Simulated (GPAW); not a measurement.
Computed results, one entry a study.

Screening of a field by H-GeGe-H chair monolayer. The cell holds 4 atoms: 2 H and 2 Ge. Its edges and angles: a = 4.075 Å, b = 4.075 Å, c = 17.862 Å, α = 90.0°, β = 90.0°, γ = 120.0°. Vacuum lies along c. The calculation used GPAW, PAW setups; slab in vacuum (and 2 further levels or steps) in GPAW 26.7.0, with mode pw, cutoff 500 eV, PBE, k mesh (9, 9), fermi-dirac smearing, smearing width 0.05 eV, nbands 200, dipole on, probe 4.8 Å, vac 7 Å in one of its runs. The work function, both faces (Fermi level placed in the gap by the smearing) is 4.44 eV. The ionisation energy from the upper face (highest filled level on the mesh) is 4.97 eV, the electron affinity from the upper face (lowest empty Kohn-Sham level on the mesh) is 3.94 eV and the dipole along the normal is 0.0012 e Å, near the numerical noise. The induced dipole per field is 0.304 e Å per V/Å. The out-of-plane polarisability per area, α/(ε0 A) is 3.83 Å. It took 10 runs, 15 min in all on 1 thread of Arm Neoverse V1, shared host (the runs of this entry). The field induces 0.304 e Å per V/Å, a polarisable thickness α/(ε0 A) of 3.83 Å beside 3.86 Å between the outermost nuclei. A perfect conductor would give the distance between its two image planes; a dielectric of thickness t gives t(1 - 1/ε). The levels nearest the Fermi level on the mesh lie 1.02 eV apart, so the slab is gapped there: the smearing puts the Fermi level inside the gap, and from either face the ionisation energy is the work function plus 0.53 eV. Both are Kohn-Sham levels on the mesh, and semilocal gaps are too small, so the affinity tends to come out too large and the ionisation energy too small. The layer's cell and atoms come from the relaxation; spin-orbit coupling and temperature are left out.

[Hosts, paths, dates, database ids (printed as entryN), source tags and the programs' standing remarks are cut or masked in the printed files.]
